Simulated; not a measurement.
# Minibands of GeI2/CdI2 superlattices

Wanted: band edges and complex bands along the stacking of GeI2/CdI2. The crystals are GeI2 1T layers and CdI2 1T layers, on a common net of side 4.28 Å (+0.7 % and +0.0 % against typed lattice constants near PBE's). Layer spacings come from each crystal relaxed along the normal on that net, and the joins take the mean spacing. The stacks are then relaxed. The first steps treat the bulk crystals alone.

Main program and level: unnamed code; PBE+D3(BJ) DFT, plane waves, PAW files, in the first sound run; inputs show where later runs differ.

## 1. The starting structure

Symmetry: P-3m1, No. 164, trigonal system. The conventional cell has a = 4.280 Å, b = 4.280 Å, c = 6.840 Å, α = 90.00°, β = 90.00°, γ = 120.00°. Nearest to I lie 3 Ge at 3.06 Å. Ge has 6 I at 3.06 Å nearest. Farther neighbours and most contacts between anions are not listed.

## 2. Relaxing along the normal, strain 0.0071, crystal GeI2 1T layers

The crystal is held to the common net and relaxed along the normal.

The input, input.yaml:

```yaml
crystal:
  lattice:
    - [4.28, 0.0, 0.0]
    - [-2.14, 3.7065887282, 0.0]
    - [0.0, 0.0, 6.84]
  atoms:
    - { symbol: I, position: [0.3333333333, 0.6666666667, 0.0] }
    - { symbol: Ge, position: [0.0, 0.0, 0.2631578947] }
    - { symbol: I, position: [0.6666666667, 0.3333333333, 0.5263157895] }
kpoints:
  mp_grid: { grid: [6, 6, 4] }
scf:
  occupations: { method: fixed }
  max_iter: 120
hamiltonian:
  xc: pbe
  dispersion: d3bj
output: {}
relax:
  f_tol: 0.01
  max_steps: 40
  cell: { fix: [a, b, angles] }
```

Run with:

```
$ dft run input.yaml --threads 4 --pin off --max-ram 10240MiB --backend cpu --events-out ev --progress --plain --runs-dir out
```

Numbers of over 12 decimals in the logs are rounded to 6 here.

Output:

```text
Engine: dft, aarch64-unknown-linux-gnu
Pseudopotentials: kind: paw
Pseudopotential: I, paw, valence charge 17, recommended cutoff 420 eV (normal), I.paw
Pseudopotential: Ge, paw, valence charge 14, recommended cutoff 420 eV (normal), Ge.paw
Functional definition: PBE
  parameter kappa = 0.804
  parameter beta = 0.066725
  exchange = pbe_x(kappa = kappa, mu = beta*pi^2/3)
  correlation = pbe_c(beta = beta)
Crystal: 3 atoms, lattice volume = 108.511 Å³
Basis set: ecut = 420 eV, 2117 PW (Γ), exchange–correlation on 60×60×96 points (8 copies of the dense FFT grid, shifted against one another)
Bands: 29, of which v1, the nominal top of the filled ones, is band 24 counted from 1 (23 counted from 0)
Symmetry: 12 space group operations
Space group: P-3m1 (ITA 164), of the structure as read, at distance tolerance 4.8e-5 Å
k-points: 24 of 144
Non-local potential: I, projectors of the file, l = 0: 2, l = 1: 2, l = 2: 2, l = 3: 2
Non-local potential: Ge, projectors of the file, l = 0: 2, l = 1: 2, l = 2: 3, l = 3: 1
PAW form: soft (Blöchl's): semilocal exchange-correlation on the pseudo side does not see the compensation charge
PAW one-centre angular grid: I, 590 points (default); XC on 64 Gauss nodes
PAW one-centre angular grid: Ge, 590 points (default); XC on 64 Gauss nodes
Initial density: superposition of atomic densities (neutral atoms: chi_scale 0, normalization atom), corrected by the library's trained network
Initial wavefunctions: pseudopotential atomic-orbital guess
Functional: x = pbe(κ = 0.804, μ = 0.219515), c = pbe(β = 0.066725)
SCF iter   1: F=—  HF=-19322.673417 eV  |F-HF|=—  |Δ(HF+E_count)|=         —  Δρ=9.84e-4  dr2=1.25e-3  ethr=1.77e-3  ⟨swp⟩=5.2  Hψ=2573  notcnv=0  defer=63
preconditioner: auto → Resta (q_TF=auto, 2.382 Å⁻¹)  ε∞=3.7  [insulator: Δε(μ)=1.894 eV  Ē_g=9.202 eV  n_scr=22 (ndim 8)  ℏωp=15.1 eV  f_vac=0.080  ε∞_Penn≈3.7]
SCF iter   2: F=—  HF=-19322.672502 eV  |F-HF|=—  |Δ(HF+E_count)|=   9.14e-4  Δρ=4.48e-4  dr2=1.18e-4  ethr=2.60e-6  ⟨swp⟩=2.2  Hψ=1520  notcnv=0  defer=68
SCF iter   3: F=—  HF=-19322.672579 eV  |F-HF|=—  |Δ(HF+E_count)|=   7.68e-5  Δρ=2.63e-4  dr2=3.73e-5  ethr=2.46e-7  ⟨swp⟩=2.0  Hψ=1248  notcnv=0  defer=38
automatic band count: iteration 3 solves 28 bands in place of 29: the levels show a gap, and the empty bands left out lie too high to hold charge; the band table lists the bands solved (type scf.n_extra_bands for more)
SCF iter   4: F=—  HF=-19322.672656 eV  |F-HF|=—  |Δ(HF+E_count)|=   7.64e-5  Δρ=6.77e-5  dr2=6.55e-6  ethr=7.76e-8  ⟨swp⟩=2.0  Hψ=1258  notcnv=0  defer=35
SCF iter   5: F=—  HF=-19322.672658 eV  |F-HF|=—  |Δ(HF+E_count)|=   2.56e-6  Δρ=3.41e-5  dr2=1.23e-6  ethr=1.36e-8  ⟨swp⟩=2.0  Hψ=1008  notcnv=0  defer=38
SCF iter   6: F=-19322.672658 eV  HF=-19322.672658 eV  |F-HF|=3.23e-8  |Δ(HF+E_count)|=   2.24e-7  Δρ=5.31e-6  dr2=4.23e-8  ethr=2.08e-10  ⟨swp⟩=4.0  Hψ=3027  notcnv=0
SCF 1 converged in 6 iterations: F = -19322.672658 eV  dr2 = 4.23e-8
  greatest PAW one-centre occupation: 0.999 electrons in one spin orbital (limit 2), on the I atom at site 2 (counted from 0), in its partial waves of l = 2
relax step   1: F+E_penalty+E_count = -19322.67265840 eV  Δ(F+E_penalty+E_count) = +0.000e0 eV  max|allowed force component| = 3.218e-1 eV/Å  Δτ_max = 0.0000 Å  P = -1.456 GPa  Ω = 108.511 Å³  fix = [a, b, alpha, beta, gamma]  reactions: a -1.450, b -1.450 GPa  (6 SCF iters, dr2 threshold 1.00e-7 eV, accepted)
Crystal: 3 atoms, lattice volume = 109.097 Å³
Basis set: ecut = 420 eV, 2141 PW (Γ), exchange–correlation on 60×60×96 points (8 copies of the dense FFT grid, shifted against one another)
Initial density: handed on by an earlier stage of this run
Initial wavefunctions: those handed on with the density
iter 1 solved again at ethr=3.15e-5 eV; its pass at ethr=3.10e-3 eV (dr2=1.51e-2 eV) is discarded
SCF iter   1: F=—  HF=-19322.692510 eV  |F-HF|=—  |Δ(HF+E_count)|=         —  Δρ=3.73e-3  dr2=1.48e-2  ethr=3.15e-5  ⟨swp⟩=2.0  Hψ=2946  notcnv=0  defer=43
automatic band count: iteration 1 solves 28 bands in place of 29: the levels show a gap, and the empty bands left out lie too high to hold charge; the band table lists the bands solved (type scf.n_extra_bands for more)
preconditioner: auto → Resta (q_TF=auto, 2.379 Å⁻¹)  ε∞=4.0  [insulator: Δε(μ)=1.870 eV  Ē_g=8.692 eV  n_scr=22 (ndim 8)  ℏωp=15.1 eV  f_vac=0.118  ε∞_Penn≈4.0]
SCF iter   2: F=—  HF=-19322.688854 eV  |F-HF|=—  |Δ(HF+E_count)|=   3.66e-3  Δρ=1.95e-3  dr2=3.16e-3  ethr=3.09e-5  ⟨swp⟩=3.0  Hψ=1161  notcnv=0  defer=45
SCF iter   3: F=—  HF=-19322.688038 eV  |F-HF|=—  |Δ(HF+E_count)|=   8.17e-4  Δρ=3.42e-4  dr2=1.60e-4  ethr=6.58e-6  ⟨swp⟩=2.9  Hψ=930  notcnv=0  defer=46
SCF iter   4: F=—  HF=-19322.688027 eV  |F-HF|=—  |Δ(HF+E_count)|=   1.07e-5  Δρ=1.19e-4  dr2=2.36e-5  ethr=3.34e-7  ⟨swp⟩=2.0  Hψ=1008  notcnv=0  defer=45
SCF iter   5: F=—  HF=-19322.688031 eV  |F-HF|=—  |Δ(HF+E_count)|=   4.16e-6  Δρ=5.89e-5  dr2=5.11e-6  ethr=4.92e-8  ⟨swp⟩=2.0  Hψ=1008  notcnv=0  defer=45
SCF iter   6: F=-19322.688034 eV  HF=-19322.688034 eV  |F-HF|=3.19e-7  |Δ(HF+E_count)|=   3.06e-6  Δρ=1.51e-5  dr2=2.98e-7  ethr=6.25e-10  ⟨swp⟩=3.8  Hψ=2851  notcnv=0
SCF 2 converged in 6 iterations: F = -19322.688034 eV  dr2 = 2.98e-7
relax step   2: F+E_penalty+E_count = -19322.68803443 eV  Δ(F+E_penalty+E_count) = -1.538e-2 eV  max|allowed force component| = 1.735e-1 eV/Å  Δτ_max = 0.1138 Å  P = -0.103 GPa  Ω = 109.097 Å³  energy of the carried Pulay correction = -6.285e-5 eV  fix = [a, b, alpha, beta, gamma]  reactions: a -0.344, b -0.344 GPa  (6 SCF iters, dr2 threshold 3.00e-7 eV, accepted)
Crystal: 3 atoms, lattice volume = 108.113 Å³
Basis set: ecut = 420 eV, 2093 PW (Γ), exchange–correlation on 60×60×96 points (8 copies of the dense FFT grid, shifted against one another)
iter 1 solved again at ethr=6.53e-6 eV; its pass at ethr=3.10e-3 eV (dr2=3.13e-3 eV) is discarded
SCF iter   1: F=—  HF=-19322.696820 eV  |F-HF|=—  |Δ(HF+E_count)|=         —  Δρ=1.70e-3  dr2=3.33e-3  ethr=6.53e-6  ⟨swp⟩=2.4  Hψ=3749  notcnv=0  defer=45
automatic band count: iteration 1 solves 28 bands in place of 29: the levels show a gap, and the empty bands left out lie too high to hold charge; the band table lists the bands solved (type scf.n_extra_bands for more)
preconditioner: auto → Resta (q_TF=auto, 2.383 Å⁻¹)  ε∞=4.1  [insulator: Δε(μ)=1.878 eV  Ē_g=8.640 eV  n_scr=22 (ndim 8)  ℏωp=15.2 eV  f_vac=0.098  ε∞_Penn≈4.1]
SCF iter   2: F=—  HF=-19322.696041 eV  |F-HF|=—  |Δ(HF+E_count)|=   7.79e-4  Δρ=8.15e-4  dr2=4.70e-4  ethr=6.53e-6  ⟨swp⟩=3.2  Hψ=1306  notcnv=0  defer=45
SCF iter   3: F=—  HF=-19322.695947 eV  |F-HF|=—  |Δ(HF+E_count)|=   9.39e-5  Δρ=2.34e-4  dr2=4.12e-5  ethr=9.80e-7  ⟨swp⟩=2.9  Hψ=1237  notcnv=0  defer=42
SCF iter   4: F=—  HF=-19322.695930 eV  |F-HF|=—  |Δ(HF+E_count)|=   1.67e-5  Δρ=3.89e-5  dr2=2.35e-6  ethr=8.59e-8  ⟨swp⟩=3.0  Hψ=1174  notcnv=0  defer=25
SCF iter   5: F=—  HF=-19322.695931 eV  |F-HF|=—  |Δ(HF+E_count)|=   1.31e-6  Δρ=1.97e-5  dr2=5.46e-7  ethr=6.25e-10  ⟨swp⟩=5.0  Hψ=2592  notcnv=0
SCF iter   6: F=-19322.695931 eV  HF=-19322.695931 eV  |F-HF|=5.70e-8  |Δ(HF+E_count)|=   1.02e-7  Δρ=7.29e-6  dr2=5.60e-8  ethr=6.25e-10  ⟨swp⟩=4.8  Hψ=2305  notcnv=0
SCF 3 converged in 6 iterations: F = -19322.695931 eV  dr2 = 5.60e-8
relax step   3: F+E_penalty+E_count = -19322.69593122 eV  Δ(F+E_penalty+E_count) = -7.897e-3 eV  max|allowed force component| = 7.016e-3 eV/Å  Δτ_max = 0.0500 Å  P = -0.558 GPa  Ω = 108.113 Å³  energy of the carried Pulay correction = +4.292e-5 eV  fix = [a, b, alpha, beta, gamma]  reactions: a -0.745, b -0.745 GPa  (6 SCF iters, dr2 threshold 3.00e-7 eV, accepted)
[...]
relax step   4: F+E_penalty+E_count = -19322.69634361 eV  Δ(F+E_penalty+E_count) = -4.124e-4 eV  max|allowed force component| = 7.427e-3 eV/Å  Δτ_max = 0.0061 Å  P = -0.510 GPa  Ω = 107.615 Å³  energy of the carried Pulay correction = +9.676e-5 eV  fix = [a, b, alpha, beta, gamma]  reactions: a -0.715, b -0.715 GPa  (5 SCF iters, dr2 threshold 8.64e-8 eV, accepted)
[...]
relax step   5: F+E_penalty+E_count = -19322.69647516 eV  Δ(F+E_penalty+E_count) = -1.316e-4 eV  max|allowed force component| = 2.332e-4 eV/Å  Δτ_max = 0.0022 Å  P = -0.455 GPa  Ω = 107.294 Å³  energy of the carried Pulay correction = +1.317e-4 eV  fix = [a, b, alpha, beta, gamma]  reactions: a -0.676, b -0.676 GPa  (5 SCF iters, dr2 threshold 2.50e-8 eV, accepted)
Initial wavefunctions: pseudopotential atomic-orbital guess (no wavefunctions were taken with the density)
iter 1 solved again at ethr=3.16e-7 eV; its pass at ethr=3.10e-3 eV (dr2=1.51e-4 eV) is discarded
SCF iter   1: F=—  HF=-19322.696352 eV  |F-HF|=—  |Δ(HF+E_count)|=         —  Δρ=8.56e-6  dr2=2.79e-8  ethr=3.16e-7  ⟨swp⟩=3.0  Hψ=4372  notcnv=0  defer=68
eigensolver tolerance schedule: the retry pair's looser diagonalisation over-reported the residual by 5418.41 of it (diagonalisation noise at 1.23 of the residual, at the tolerance the schedule requests for it); recorded, not acted on — ethr = c·dr2/N_el stays at c = 1.0e-1
preconditioner: auto → Resta (q_TF=auto, 2.386 Å⁻¹)  ε∞=3.7  [insulator: Δε(μ)=1.870 eV  Ē_g=9.319 eV  n_scr=22 (ndim 8)  ℏωp=15.2 eV  f_vac=0.094  ε∞_Penn≈3.7]
SCF iter   2: F=—  HF=-19322.696335 eV  |F-HF|=—  |Δ(HF+E_count)|=   1.69e-5  Δρ=5.30e-6  dr2=1.46e-8  ethr=5.82e-11  ⟨swp⟩=2.8  Hψ=1328  notcnv=0  defer=60
SCF iter   3: F=—  HF=-19322.696335 eV  |F-HF|=—  |Δ(HF+E_count)|=   1.44e-8  Δρ=1.69e-6  dr2=2.56e-9  ethr=3.04e-11  ⟨swp⟩=2.0  Hψ=1008  notcnv=0  defer=60
SCF iter   4: F=—  HF=-19322.696335 eV  |F-HF|=—  |Δ(HF+E_count)|=   4.66e-9  Δρ=4.93e-7  dr2=5.06e-10  ethr=5.32e-12  ⟨swp⟩=2.0  Hψ=1008  notcnv=0  defer=60
SCF iter   5: F=—  HF=-19322.696335 eV  |F-HF|=—  |Δ(HF+E_count)|=  9.31e-10  Δρ=2.34e-7  dr2=1.44e-10  ethr=1.05e-12  ⟨swp⟩=2.0  Hψ=1008  notcnv=0  defer=60
SCF iter   6: F=-19322.696335 eV  HF=-19322.696335 eV  |F-HF|=2.18e-11  |Δ(HF+E_count)|=  3.31e-10  Δρ=6.80e-8  dr2=6.95e-12  ethr=1.00e-12  ⟨swp⟩=5.0  Hψ=3261  notcnv=0
SCF 6 converged in 6 iterations: F = -19322.696335 eV  dr2 = 6.95e-12
relax step   6: F+E_penalty+E_count = -19322.69633515 eV  Δ(F+E_penalty+E_count) = +1.400e-4 eV  max|allowed force component| = 2.307e-4 eV/Å  Δτ_max = 0.0000 Å  P = -0.454 GPa  Ω = 107.294 Å³  fix = [a, b, alpha, beta, gamma]  reactions: a -0.675, b -0.675 GPa  stress off target by 1.08e-2 GPa on what of the cell is left free  SCF on the basis re-selected at this cell (its energy is not comparable with the rows above)  (6 SCF iters)
basis re-selected at this cell: Δ(F+E_penalty+E_count) = +1.400e-4 eV, ΔP = +0.001 GPa vs the last step (what re-selecting the basis moved, of the pressure what is left beyond the Pulay correction that the steps carried, after the strain that the cell walked since its last selection, with what the two solves' SCF thresholds leave and, on support functions, any second-order correction that the steps lacked; it is no m [...]
SCF converged after 6 iterations
Free energy (F): -19322.696335 eV
Harris-Foulkes:  -19322.696335 eV  (|F-HF|=2.18e-11)
Internal energy: -19322.696335 eV  (E = F + TS)
E sigma→0 (E₀):  -19322.696335 eV
Fermi energy:    5.633120 eV
--- Per-component energies (eV) ---
  E_band       = -942.645634
  E_kinetic    = 485.286687
  E_local      = -6707.848272  (includes V_loc(G=0)·N_el)
  E_nonlocal   = 229.875810
  E_hartree    = 3250.645417
  E_xc         = -330.702546
  E_vxc        = -320.078115  (∫ρ·V_xc dr)
  E_paw        = -11644.267045  (= ΣΔE_a)
  E_vpaw       = -1131.172830  (= ΣTr[D̂ρ^β])
  E_aug_tail   = 0.000292  (compensation charges beyond the density's cutoff)
  E_ewald      = -4604.790595
  E_disp       = -0.896084  (pairwise vdW)
  E_smearing   = -0.000000  (= −TS)
  E_closure    = 0.000000  (closes the sum)
  Σ components = -19322.696335   (vs F -19322.696335, Δ=0.00e0)
--- Forces (eV/Å), atoms counted from 1 ---
  atom   1  I      0.00000000     0.00000000    -0.00023071
  atom   2  Ge    -0.00000000     0.00000000     0.00000000
  atom   3  I      0.00000000    -0.00000000     0.00023071
  max |Σ_I F_I| component: 2.31e-18 eV/Å
--- Stress (GPa, compression-positive) ---
       -0.675495      -0.000000       0.000000
        0.000000      -0.675495      -0.000000
        0.000000      -0.000000      -0.010794
  P = ⅓ Tr σ = -0.4539 GPa (-4.539 kbar)
--- Relaxed structure (5 steps of the walk, 5 accepted, 1 SCFs on fresh bases) ---
  F+E_penalty+E_count = -19322.69633515 eV   max|allowed force component| = 2.307e-4 eV/Å   (the final SCF, on the basis selected at the relaxed cell)
  cell:  # Å, volume = 107.2938 Å³
    - [4.280000, 0, 0]
    - [-2.140000, 3.706589, 0]
    - [0, 0, 6.763268]
  atoms:
    - { symbol: I, position: [0.333333, 0.666667, 0.00811038] }
    - { symbol: Ge, position: [0, 0, 0.263158] }
    - { symbol: I, position: [0.666667, 0.333333, 0.518205] }
```

Wall time 4.8 s (4 threads of Arm Neoverse V2, shared host); peak memory 0.44 GiB.

Relaxation path:

```
step  energy less that of the first step (eV)  largest force component (eV/Å)  pressure (GPa)  volume (Å³)
   1                                   0.0000                          0.3218           -1.46       108.51
   2                                  -0.0154                          0.1735           -0.10       109.10
   3                                  -0.0233                          0.0070           -0.56       108.11
   4                                  -0.0237                          0.0074           -0.51       107.62
   5                                  -0.0238                          0.0002           -0.45       107.29
  6*                                  -0.0237                          0.0002           -0.45       107.29
```

Relaxation steps marked * repeat the geometry before them on a plane-wave basis chosen anew for their cell, so energy and pressure can jump there.

The run keeps the 12 symmetry operations that it works with, so distortions that break them were not tested.

```
conventional cell, symmetrised  before  after  change
                         a (Å)   4.280  4.280  +0.0 %
                         b (Å)   4.280  4.280  +0.0 %
                         c (Å)   6.840  6.763  -1.1 %
              volume (Å³/atom)   36.17  35.76  -1.1 %
```

The atoms that moved most (Å, as changes of fractional coordinates times the final cell):

```
atom     dx     dy      dz  length
  I3  0.000  0.000  -0.055   0.055
  I1  0.000  0.000   0.055   0.055
```

Final coordinates:

```xyz
3
Lattice="4.2800 0.0000 0.0000 -2.1400 3.7066 0.0000 0.0000 0.0000 6.7633" Properties=species:S:1:pos:R:3 pbc="T T T"
I     0.0000    2.4711    0.0549
Ge    0.0000    0.0000    1.7798
I     2.1400    1.2355    3.5048
```

This step gave:

| Quantity | Value |
| --- | --- |
| free energy | -19322.6963 eV |
| Fermi energy | 5.633 eV |
| pressure | -0.4539 GPa |

The relaxation ends with a largest force component of 2.3e-4 eV/Å.

## 3. Band edges, strain 0.0071, crystal GeI2 1T layers

This step: PBE DFT, plane waves, PAW files.

The band edges of this cell are searched, off the mesh as well.

The input, input.yaml:

```yaml
crystal:
  lattice:
    - [4.28, 0.0, 0.0]
    - [-2.14, 3.7065887282, 0.0]
    - [0.0, 0.0, 6.7632677568]
  atoms:
    - { symbol: I, position: [0.3333333333, 0.6666666667, 0.0081103766] }
    - { symbol: Ge, position: [0.0, 0.0, 0.2631578947] }
    - { symbol: I, position: [0.6666666667, 0.3333333333, 0.5182054129] }
kpoints:
  mp_grid: { grid: [8, 8, 4] }
  band_path: { path: [VBM, CBM], npoints: 24 }
scf:
  occupations: { method: fixed }
  max_iter: 120
hamiltonian:
  xc: pbe
output:
  eigenvalues: true
checkpoint:
  write: GeI2.run
  compress: false
  write_wavefunctions: false
```

Output:

```text
[...]
Crystal: 3 atoms, lattice volume = 107.294 Å³
Basis set: ecut = 420 eV, 2093 PW (Γ)
Bands: 29, of which v1, the nominal top of the filled ones, is band 24 counted from 1 (23 counted from 0)
Symmetry: 12 space group operations
[...]
k-points: 35 of 256
[...]
SCF iter   1: F=—  HF=-19321.802567 eV  |F-HF|=—  |Δ(HF+E_count)|=         —  Δρ=9.02e-4  dr2=8.57e-4  ethr=1.77e-3  ⟨swp⟩=5.1  Hψ=3765  notcnv=0  defer=97
[...]
SCF iter   6: F=-19321.801837 eV  HF=-19321.801837 eV  |F-HF|=1.07e-8  |Δ(HF+E_count)|=   6.71e-7  Δρ=5.16e-6  dr2=4.30e-8  ethr=2.08e-10  ⟨swp⟩=10.0  Hψ=5445  notcnv=0
SCF 1 converged in 6 iterations: F = -19321.801837 eV  dr2 = 4.30e-8
[...]
NSCF: frozen V_eff on 34 k-points
[...]
SCF converged after 6 iterations
Free energy (F): -19321.801837 eV
[...]
Internal energy: -19321.801837 eV  (E = F + TS)
E sigma→0 (E₀):  -19321.801837 eV
Fermi energy:    5.594984 eV
[...]
--- Band table (eV; the first three rows and the last of 35) ---
  k-point 0: bands = [... 20 lower, 4.4526, 4.5563, 4.5563, 4.8053, 7.7665, 8.3332, 8.3332, 12.2694, ... 1 higher]
  k-point 1: bands = [... 20 lower, 4.3824, 4.6518, 4.6518, 5.3192, 7.6344, 8.2347, 8.2347, 12.3130, ... 1 higher]
  k-point 2: bands = [... 20 lower, 4.3448, 4.7155, 4.7155, 5.5950, 7.5029, 8.1396, 8.1396, 12.0693, ... 1 higher]
  k-point 34: bands = [... 20 lower, 2.5829, 4.5601, 4.6229, 5.4921, 8.6849, 8.8234, 9.2742, 12.3904, ... 1 higher]
```

Wall time 5.5 s (4 threads); peak memory 0.42 GiB; 20 s of CPU time.

This step gave:

- free energy: -19321.8018 eV
- Fermi energy: 5.595 eV
- gap on the k-mesh: 1.908 eV
- gap on path: 1.867 eV, by band count; negative where bands overlap
- edge places on path: 0, 0.4062 1/A along the path

The electronic bands at the labelled points (eV, zero at the Fermi level (highest filled level under fixed occupations); # counts the bands kept):

```
  point     #3     #4     #5     #6    #7    #8    #9   #10
    VBM  -2.03  -1.78  -0.87  -0.78  0.04  2.32  2.89  3.18
halfway  -1.49  -1.43  -1.17  -0.82  0.00  2.18  2.65  2.85
    CBM  -1.25  -1.25  -0.88  -0.88  0.00  1.91  2.54  2.54
```

The searched edges give 1.87 eV, under the 1.91 eV of the mesh, which misses an edge.

(Part 1 of 4 ends here.)

[Logs are printed without paths, hosts, clocks, repeated set-up lines and the standing remarks that a program may print on its own settings, such as how far it seeks lower states.]

[Hosts, paths, dates, database ids (printed as entryN), source tags and the programs' standing remarks are cut or masked in the printed files.]
